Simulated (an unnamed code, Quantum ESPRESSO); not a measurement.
# Quantum ESPRESSO and the unnamed code on the carriers of LaScSe3 (invented, perovskite type), part 4 of 5

How far can the band-edge numbers of LaScSe3 (invented, perovskite type) be trusted? Compute them twice, with different programs.

Quantum ESPRESSO 7.5 and the unnamed code; DFT PBE, scalar-relativistic, plane waves, GBRV ultrasoft pseudopotentials (the session's first sound run).

So far. Step 4 (Effective masses, Quantum ESPRESSO): The refined gap is 0.727 eV, within a few meV of the value on the ground-state mesh. The valence top is threefold here, which spin–orbit coupling would split. Step 6 (Deformation potentials, Quantum ESPRESSO): One per cent more volume, by uniform scaling, moves the gap of 0.73 eV by +16 meV.

### Step 7. Zone-centre phonons and dielectric response, Quantum ESPRESSO

Polar scattering is set by the two dielectric constants and the longitudinal optical modes, which linear response at the zone centre gives.

This step: DFT PBE, scalar-relativistic, plane waves, GBRV ultrasoft pseudopotentials (Quantum ESPRESSO 7.5).

Input file ph.in:

```
phonons
 &inputph
    prefix='x',
    outdir='./tmp',
    fildyn='g.dyn',
    tr2_ph=1.0d-16,
    epsil=.true.,
 /
0.000000000 0.000000000 0.000000000
```

Input file scf.in:

```
 &control
    calculation='scf',
    prefix='x',
    outdir='./tmp',
    pseudo_dir='./pseudo',
    tprnfor=.true.,
    tstress=.true.,
 /
 &system
    ibrav=0,
    nat=5,
    ntyp=3,
    ecutwfc=40.0,
    ecutrho=240.0,
    occupations='fixed',
    nbnd=22,
 /
 &electrons
    conv_thr=1.0d-12,
    mixing_beta=0.7,
    electron_maxstep=100,
 /
ATOMIC_SPECIES
 La    138.9055  La.upf
 Sc     44.9559  Sc.upf
 Se     78.9710  Se.upf
CELL_PARAMETERS angstrom
     5.116655053    0.000000000    0.000000000
     0.000000000    5.116655053    0.000000000
     0.000000000    0.000000000    5.116655053
ATOMIC_POSITIONS crystal
 La     0.000000000   0.000000000   0.000000000
 Sc     0.500000000   0.500000000   0.500000000
 Se     0.500000000   0.500000000   0.000000000
 Se     0.500000000   0.000000000   0.500000000
 Se     0.000000000   0.500000000   0.500000000
K_POINTS automatic
 6 6 6 0 0 0
```

Started as:

```sh
> OMP_NUM_THREADS=1 mpirun -n 4 ph.x -nk 4 -in ph.in > ph.out
```

Log:

```text
[banner, memory and clock lines left out]
Program PHONON v.7.5

     ./tmp/x.save/

     IMPORTANT: XC functional enforced from input :
     Exchange-correlation= PBE
                           (   1   4   3   4   0   0   0)
     Any further DFT definition will be discarded
     Please, verify this is what you really want

     G-vector sticks info

     negative rho (up, down):  4.524E-02 0.000E+00
     Reading collected, re-writing distributed wavefunctions in ./tmp/

     Number and degeneracy of irreps per q-point
       N         xq(1)         xq(2)         xq(3)   N irreps
       1   0.000000000   0.000000000   0.000000000       5
        3   3   3   3   3

     Calculation of q =    0.0000000   0.0000000   0.0000000

     phonons

     bravais-lattice index     =            0
     lattice parameter (alat)  =       9.6691  a.u.
     unit-cell volume          =     903.9721 (a.u.)^3
     number of atoms/cell      =            5
     number of atomic types    =            3
     kinetic-energy cut-off    =      40.0000  Ry
     charge density cut-off    =     240.0000  Ry
     convergence threshold     =      1.0E-16
     beta                      =       0.7000
     number of iterations used =            4
     Exchange-correlation= PBE
                           (   1   4   3   4   0   0   0)

     celldm(1)=    9.66908  celldm(2)=    0.00000  celldm(3)=    0.00000
     celldm(4)=    0.00000  celldm(5)=    0.00000  celldm(6)=    0.00000

     crystal axes: (cart. coord. in units of alat)
               a(1) = (  1.0000  0.0000  0.0000 )
               a(2) = (  0.0000  1.0000  0.0000 )
               a(3) = (  0.0000  0.0000  1.0000 )

     reciprocal axes: (cart. coord. in units 2 pi/alat)
               b(1) = (  1.0000  0.0000  0.0000 )
               b(2) = (  0.0000  1.0000  0.0000 )
               b(3) = (  0.0000  0.0000  1.0000 )

     Atoms inside the unit cell:

     Cartesian axes

     site n.  atom      mass           positions (alat units)
        1  La    138.9055   tau(    1) = (    0.00000    0.00000    0.00000  )
        2  Sc     44.9559   tau(    2) = (    0.50000    0.50000    0.50000  )
        3  Se     78.9710   tau(    3) = (    0.50000    0.50000    0.00000  )
        4  Se     78.9710   tau(    4) = (    0.50000    0.00000    0.50000  )
        5  Se     78.9710   tau(    5) = (    0.00000    0.50000    0.50000  )

     Computing dynamical matrix for
                    q = (   0.0000000   0.0000000   0.0000000 )

     49 Sym.Ops. (with q -> -q+G )

     G cutoff =  568.3574  (  56667 G-vectors)     FFT grid: ( 48, 48, 48)
     G cutoff =  378.9049  (  31031 G-vectors)  smooth grid: ( 40, 40, 40)
     number of k points=    20
                       cart. coord. in units 2pi/alat
        k(    1) = (   0.0000000   0.0000000   0.0000000), wk =   0.0092593
        k(    2) = (   0.0000000   0.0000000   0.1666667), wk =   0.0555556
        k(    3) = (   0.0000000   0.0000000   0.3333333), wk =   0.0555556
        k(    4) = (   0.0000000   0.0000000  -0.5000000), wk =   0.0277778
        k(    5) = (   0.0000000   0.1666667   0.1666667), wk =   0.1111111
        k(    6) = (   0.0000000   0.1666667   0.3333333), wk =   0.2222222
        k(    7) = (   0.0000000   0.1666667  -0.5000000), wk =   0.1111111
        k(    8) = (   0.0000000   0.3333333   0.3333333), wk =   0.1111111
        k(    9) = (   0.0000000   0.3333333  -0.5000000), wk =   0.1111111
        k(   10) = (   0.0000000  -0.5000000  -0.5000000), wk =   0.0277778
        k(   11) = (   0.1666667   0.1666667   0.1666667), wk =   0.0740741
        k(   12) = (   0.1666667   0.1666667   0.3333333), wk =   0.2222222
        k(   13) = (   0.1666667   0.1666667  -0.5000000), wk =   0.1111111
        k(   14) = (   0.1666667   0.3333333   0.3333333), wk =   0.2222222
        k(   15) = (   0.1666667   0.3333333  -0.5000000), wk =   0.2222222
        k(   16) = (   0.1666667  -0.5000000  -0.5000000), wk =   0.0555556
        k(   17) = (   0.3333333   0.3333333   0.3333333), wk =   0.0740741
        k(   18) = (   0.3333333   0.3333333  -0.5000000), wk =   0.1111111
        k(   19) = (   0.3333333  -0.5000000  -0.5000000), wk =   0.0555556
        k(   20) = (  -0.5000000  -0.5000000  -0.5000000), wk =   0.0092593

     PseudoPot. # 1 for La read from file:
     ./pseudo/La.upf
     Pseudo is Ultrasoft + core correction, Zval = 11.0
     Using radial grid of  995 points,  8 beta functions with:
                l(1) =   0
                l(2) =   0
                l(3) =   1
                l(4) =   1
                l(5) =   2
                l(6) =   2
                l(7) =   3
                l(8) =   3
     Q(r) pseudized with  8 coefficients,  rinner =    1.700   1.700   1.700
                                                       1.700   1.700   1.700
                                                       1.700

     PseudoPot. # 2 for Sc read from file:
     ./pseudo/Sc.upf
     Pseudo is Ultrasoft + core correction, Zval = 11.0
     Using radial grid of  849 points,  6 beta functions with:
                l(1) =   0
                l(2) =   0
                l(3) =   1
                l(4) =   1
                l(5) =   2
                l(6) =   2
     Q(r) pseudized with  6 coefficients,  rinner =    1.200   1.200   1.200
                                                       1.200   1.200

     PseudoPot. # 3 for Se read from file:
     ./pseudo/Se.upf
     Pseudo is Ultrasoft + core correction, Zval =  6.0
     Using radial grid of  877 points,  6 beta functions with:
                l(1) =   0
                l(2) =   0
                l(3) =   1
                l(4) =   1
                l(5) =   2
                l(6) =   2
     Q(r) pseudized with  8 coefficients,  rinner =    1.300   1.300   1.300
                                                       1.300   1.300

     Mode symmetry, O_h (m-3m)  point group:

     Electric field:
     Dielectric constant
     Born effective charges as d Force / d E

     Atomic displacements:
     There are    5 irreducible representations

     Representation     1      3 modes -  To be done

     Representation     2      3 modes -  To be done

     Representation     3      3 modes -  To be done

     Representation     4      3 modes -  To be done

     Representation     5      3 modes -  To be done

     Alpha used in Ewald sum =   2.2000

     negative rho (up, down):  4.524E-02 0.000E+00

     Electric Fields Calculation

      thresh= 1.000E-02 alpha_mix =  0.700 |ddv_scf|^2 =  4.942E-07

      thresh= 7.030E-05 alpha_mix =  0.700 |ddv_scf|^2 =  2.746E-07

      thresh= 5.240E-05 alpha_mix =  0.700 |ddv_scf|^2 =  8.280E-09

[...]
Ex  (       -4.66570        0.00000        0.00000 )
      Ey  (        0.00000       -3.23766        0.00000 )
      Ez  (        0.00000        0.00000       -3.23766 )

          Effective charges Sum: Mean:       -0.05924
             -0.05924        0.00000        0.00000
              0.00000       -0.05924        0.00000
              0.00000        0.00000       -0.05924

          Effective charges (d Force / dE) in cartesian axis with asr applied:
           atom    1  La    Mean Z*:        5.65490
      E*x (        5.65490        0.00000        0.00000 )
      E*y (        0.00000        5.65490        0.00000 )
      E*z (        0.00000        0.00000        5.65490 )
           atom    2  Sc    Mean Z*:        5.45057
      E*x (        5.45057        0.00000        0.00000 )
      E*y (        0.00000        5.45057        0.00000 )
      E*z (        0.00000        0.00000        5.45057 )
           atom    3  Se    Mean Z*:       -3.70182
      E*x (       -3.22581        0.00000        0.00000 )
      E*y (        0.00000       -3.22581        0.00000 )
      E*z (        0.00000        0.00000       -4.65385 )
           atom    4  Se    Mean Z*:       -3.70182
      E*x (       -3.22581        0.00000        0.00000 )
      E*y (        0.00000       -4.65385        0.00000 )
      E*z (        0.00000        0.00000       -3.22581 )
           atom    5  Se    Mean Z*:       -3.70182
      E*x (       -4.65385        0.00000        0.00000 )
      E*y (        0.00000       -3.22581        0.00000 )
      E*z (        0.00000        0.00000       -3.22581 )

     Representation #   1 modes #   1   2   3

     Self-consistent Calculation

      thresh= 1.000E-02 alpha_mix =  0.700 |ddv_scf|^2 =  9.329E-08

      thresh= 3.054E-05 alpha_mix =  0.700 |ddv_scf|^2 =  7.451E-08

      thresh= 2.730E-05 alpha_mix =  0.700 |ddv_scf|^2 =  6.264E-10

      thresh= 2.503E-06 alpha_mix =  0.700 |ddv_scf|^2 =  5.049E-11

      thresh= 7.106E-07 alpha_mix =  0.700 |ddv_scf|^2 =  8.248E-13

      thresh= 9.082E-08 alpha_mix =  0.700 |ddv_scf|^2 =  1.599E-14

      thresh= 1.264E-08 alpha_mix =  0.700 |ddv_scf|^2 =  1.427E-15

[...]
End of self-consistent calculation

     Convergence has been achieved

     Representation #   2 modes #   4   5   6

     Self-consistent Calculation

[...]
End of self-consistent calculation

     Convergence has been achieved

     Representation #   3 modes #   7   8   9

     Self-consistent Calculation

[...]
End of self-consistent calculation

     Convergence has been achieved

     Representation #   4 modes #  10  11  12

     Self-consistent Calculation

[...]
thresh= 2.294E-08 alpha_mix =  0.700 |ddv_scf|^2 =  4.720E-15

      thresh= 6.870E-09 alpha_mix =  0.700 |ddv_scf|^2 =  5.584E-17

     End of self-consistent calculation

     Convergence has been achieved

     Representation #   5 modes #  13  14  15

     Self-consistent Calculation

      thresh= 1.000E-02 alpha_mix =  0.700 |ddv_scf|^2 =  2.802E-08

      thresh= 1.674E-05 alpha_mix =  0.700 |ddv_scf|^2 =  2.098E-09

      thresh= 4.580E-06 alpha_mix =  0.700 |ddv_scf|^2 =  1.071E-10

      thresh= 1.035E-06 alpha_mix =  0.700 |ddv_scf|^2 =  5.778E-13

      thresh= 7.601E-08 alpha_mix =  0.700 |ddv_scf|^2 =  1.608E-15

      thresh= 4.010E-09 alpha_mix =  0.700 |ddv_scf|^2 =  2.530E-17

     End of self-consistent calculation

     Convergence has been achieved

     Number of q in the star =    1
     List of q in the star:
          1   0.000000000   0.000000000   0.000000000

          Dielectric constant in cartesian axis

          (      13.696425101       0.000000000       0.000000000 )
          (       0.000000000      13.696425101       0.000000000 )
          (       0.000000000       0.000000000      13.696425101 )

          Effective charges (d Force / dE) in cartesian axis without acoustic sum rule applied (asr)

           atom    1  La    Mean Z*:        5.64305
      Ex  (        5.64305        0.00000        0.00000 )
      Ey  (        0.00000        5.64305        0.00000 )
      Ez  (        0.00000        0.00000        5.64305 )
           atom    2  Sc    Mean Z*:        5.43872
      Ex  (        5.43872        0.00000        0.00000 )
      Ey  (        0.00000        5.43872        0.00000 )
      Ez  (        0.00000        0.00000        5.43872 )
           atom    3  Se    Mean Z*:       -3.71367
      Ex  (       -3.23766        0.00000        0.00000 )
      Ey  (        0.00000       -3.23766        0.00000 )
      Ez  (        0.00000        0.00000       -4.66570 )
           atom    4  Se    Mean Z*:       -3.71367
      Ex  (       -3.23766        0.00000        0.00000 )
      Ey  (        0.00000       -4.66570        0.00000 )
      Ez  (        0.00000        0.00000       -3.23766 )
           atom    5  Se    Mean Z*:       -3.71367
      Ex  (       -4.66570        0.00000        0.00000 )
      Ey  (        0.00000       -3.23766        0.00000 )
      Ez  (        0.00000        0.00000       -3.23766 )

          Effective charges Sum: Mean:       -0.05924
             -0.05924        0.00000        0.00000
              0.00000       -0.05924        0.00000
              0.00000        0.00000       -0.05924

          Effective charges (d Force / dE) in cartesian axis with asr applied:
           atom    1  La    Mean Z*:        5.65490
      E*x (        5.65490        0.00000        0.00000 )
      E*y (        0.00000        5.65490        0.00000 )
      E*z (        0.00000        0.00000        5.65490 )
           atom    2  Sc    Mean Z*:        5.45057
      E*x (        5.45057        0.00000        0.00000 )
      E*y (        0.00000        5.45057        0.00000 )
      E*z (        0.00000        0.00000        5.45057 )
           atom    3  Se    Mean Z*:       -3.70182
      E*x (       -3.22581        0.00000        0.00000 )
      E*y (        0.00000       -3.22581        0.00000 )
      E*z (        0.00000        0.00000       -4.65385 )
           atom    4  Se    Mean Z*:       -3.70182
      E*x (       -3.22581        0.00000        0.00000 )
      E*y (        0.00000       -4.65385        0.00000 )
      E*z (        0.00000        0.00000       -3.22581 )
           atom    5  Se    Mean Z*:       -3.70182
      E*x (       -4.65385        0.00000        0.00000 )
      E*y (        0.00000       -3.22581        0.00000 )
      E*z (        0.00000        0.00000       -3.22581 )

     Diagonalizing the dynamical matrix

     q = (    0.000000000   0.000000000   0.000000000 )

 **************************************************************************
     freq (    1) =      -2.795647 [THz] =     -93.252732 [cm-1]
     freq (    2) =      -2.795647 [THz] =     -93.252732 [cm-1]
     freq (    3) =      -2.795647 [THz] =     -93.252732 [cm-1]
     freq (    4) =      -2.530854 [THz] =     -84.420198 [cm-1]
     freq (    5) =      -2.530854 [THz] =     -84.420198 [cm-1]
     freq (    6) =      -2.530854 [THz] =     -84.420198 [cm-1]
     freq (    7) =       0.192661 [THz] =       6.426472 [cm-1]
     freq (    8) =       0.192661 [THz] =       6.426472 [cm-1]
     freq (    9) =       0.192661 [THz] =       6.426472 [cm-1]
     freq (   10) =       1.630615 [THz] =      54.391458 [cm-1]
     freq (   11) =       1.630615 [THz] =      54.391458 [cm-1]
     freq (   12) =       1.630615 [THz] =      54.391458 [cm-1]
     freq (   13) =       8.888298 [THz] =     296.481701 [cm-1]
     freq (   14) =       8.888298 [THz] =     296.481701 [cm-1]
     freq (   15) =       8.888298 [THz] =     296.481701 [cm-1]
 **************************************************************************

     Mode symmetry, O_h (m-3m)  point group:

     freq (   1-   3) =        -93.3  [cm-1]   --> T_1u G_15  G_4- I
     freq (   4-   6) =        -84.4  [cm-1]   --> T_2u G_25  G_5-
     freq (   7-   9) =          6.4  [cm-1]   --> T_1u G_15  G_4- I
     freq (  10-  12) =         54.4  [cm-1]   --> T_1u G_15  G_4- I
     freq (  13-  15) =        296.5  [cm-1]   --> T_1u G_15  G_4- I
```

ε∞:

```
13.70  0.00  0.00
 0.00 13.70  0.00
 0.00  0.00 13.70
```

Born charge (rows field, columns displacement), before the sum rule (e), principal values of the symmetric part by kind of site:

```csv
atom,atoms with these values,low,middle,high,mean
La1,1,5.64,5.64,5.64,5.64
Sc2,1,5.44,5.44,5.44,5.44
Se3,3,-4.67,-3.24,-3.24,-3.71
```

In full for La1:

```
5.64 0.00 0.00
0.00 5.64 0.00
0.00 0.00 5.64
```

Normalised displacements of the dynamical-matrix file; no sum rule. Modes at Γ, with each element's share of the kinetic energy (negative means imaginary):

```csv
mode,frequency (cm⁻¹),symmetry,La %,Sc %,Se %
1,-93.3,T_1u G_15 G_4- I,60,0,40
2,-93.3,T_1u G_15 G_4- I,60,0,40
3,-93.3,T_1u G_15 G_4- I,60,0,40
4,-84.4,T_2u G_25 G_5-,0,0,100
5,-84.4,T_2u G_25 G_5-,0,0,100
6,-84.4,T_2u G_25 G_5-,0,0,100
7,6.4,T_1u G_15 G_4- I,33,10,57
8,6.4,T_1u G_15 G_4- I,33,10,57
9,6.4,T_1u G_15 G_4- I,33,10,57
10,54.4,T_1u G_15 G_4- I,7,43,49
11,54.4,T_1u G_15 G_4- I,7,43,49
12,54.4,T_1u G_15 G_4- I,7,43,49
13,296.5,T_1u G_15 G_4- I,0,46,54
14,296.5,T_1u G_15 G_4- I,0,46,54
15,296.5,T_1u G_15 G_4- I,0,46,54
```

Displacements in mode 2 (-93.3 cm⁻¹), the largest set to 1:
```
La1  0.00  0.02  1.00
Sc2  0.00  0.00 -0.04
Se3  0.00 -0.02 -0.21
Se4  0.00  0.00 -0.76
Se5  0.00 -0.02 -0.76
```

Displacements in mode 15 (296.5 cm⁻¹), the largest set to 1:
```
La1  0.00  0.00 -0.01
Sc2  0.00  0.00 -1.00
Se3  0.00  0.00  0.80
Se4  0.00  0.00 -0.11
Se5  0.00  0.00 -0.11
```

The sum of the Born charges reaches 0.06 e in its largest component instead of zero, a small numerical miss.

[end of part 4 of 5]

[Launcher and loader lines and one remark on files are left out of these logs.]

[Logs are printed without paths, hosts, clocks, repeated set-up lines and the standing remarks that a program may print on its own settings, such as how far it seeks lower states.]

[Hosts, paths, dates, database ids (printed as entryN), source tags and the programs' standing remarks are cut or masked in the printed files.]
